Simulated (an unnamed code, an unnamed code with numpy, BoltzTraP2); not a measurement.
## ZnBr2 (invented, rutile type): Seebeck coefficient, 900 K against p-type doping, fitted and tested on a withheld row

System: ZnBr2 (invented, rutile type), 2 Zn and 4 Br in the cell, space group P4_2/mnm. Cell as run: a = 6.378, b = 6.378, c = 3.709 Å, angles 90.0, 90.0, 90.0°, 6 atoms. From the study “Band extrema and thermoelectric coefficients of ZnBr2 (invented, rutile type)”.

Method: DFT PBEsol, scalar-relativistic, plane waves, PAW (unnamed code). Settings shared by all rows: cutoff 420 eV. Semilocal functionals usually give gaps that are too small, and light masses that are too light along with them. Spin–orbit coupling is left out, which can shift and split bands of the heavier elements. The structure was built on a prototype and is not known to exist; its stability against other structures was not tested.

Boltzmann transport in rigid bands with a constant relaxation time, without phonon drag. Mean of the diagonal.

Results; the value marked ? is withheld:

| p-type doping (cm⁻³) | Seebeck coefficient, 900 K (μV/K) |
| --- | --- |
| 1.000e17 | 988.0 |
| 1.000e18 | 791.1 |
| 3.000e18 | 696.5 |
| 1.000e19 | 593.1 |
| 3.000e19 | 499.2 |
| 1.000e20 | ? |
| 3.000e20 | 311.0 |
| 1.000e21 | 227.2 |

Q: What Seebeck coefficient, 900 K should the row at p-type doping = 1.000e20 cm⁻³ hold? Fit a suitable law to the other rows.

**Law.** For a non-degenerate semiconductor the Seebeck coefficient moves by (k/e) ln 10 = 198 μV/K for each decade of carriers, a straight line in log10 n. Only rows with |S| over 200 μV/K (a picked bound, near the onset of degeneracy) and past any maximum of |S| are used. In symbols, S = c0 + c1 log10 n, with Seebeck coefficient, 900 K in μV/K.

**Fit.** Least squares on 7 rows: the means are 19.0616 for log10 n and 586.586 for the value; the sums about the means are Sxx = 11.656 and Sxy = -2232.32. So c1 = Sxy/Sxx = -191.516 and c0 = 586.586 − c1 × 19.0616 = 4237.19.

```
p-type doping (cm⁻³)  log10 n  computed     fit  computed − fit
            1.000e17       17     988.0  981.42            6.58
            1.000e18       18     791.1  789.90            1.20
            3.000e18   18.477     696.5  698.55           -2.05
            1.000e19       19     593.1  598.39           -5.29
            3.000e19   19.477     499.2  507.03           -7.83
            3.000e20   20.477     311.0  315.52           -4.52
            1.000e21       21     227.2  215.35           11.85
```

The slope is -192 μV/K a decade, 97 % of the non-degenerate 198.

**Prediction.** At p-type doping = 1.000e20 cm⁻³, log10 n = 20, so the law predicts 406.87 μV/K. The computed value is 398.3 μV/K, 8.57 below the prediction (2.1 % of it). The row lies between fitted rows, so this is an interpolation. The miss is 1.3 times the rms residual of the fit, 6.54.

Measured cost of this study's runs, whether or not they are used above (unnamed code, PBEsol, ZnBr2, 6 atoms, cutoff 420 eV), all on 4 threads of Intel Xeon Platinum 8488C (Sapphire Rapids), shared host:

| run | k-mesh | dense mesh | runs | wall time |
| --- | --- | --- | --- | --- |
| SCF | 4×4×4 | – | 1 | 1.2 s |
| cell relaxation | 6×6×8 | – | 2 | 6.6 to 27 s each |
| SCF, dense-mesh levels and bands, from a saved state | 6×6×8 | 8×8×14 | 1 | 9 s |
| SCF and states at listed k-points, from a saved state | 6×6×8 | – | 1 | 9.4 s |

[Launcher and loader lines and one remark on files are left out of these logs.]

[Logs are printed without paths, hosts, clocks, repeated set-up lines and the standing remarks that a program may print on its own settings, such as how far it seeks lower states.]

[Hosts, paths, dates, database ids (printed as entryN), source tags and the programs' standing remarks are cut or masked in the printed files.]
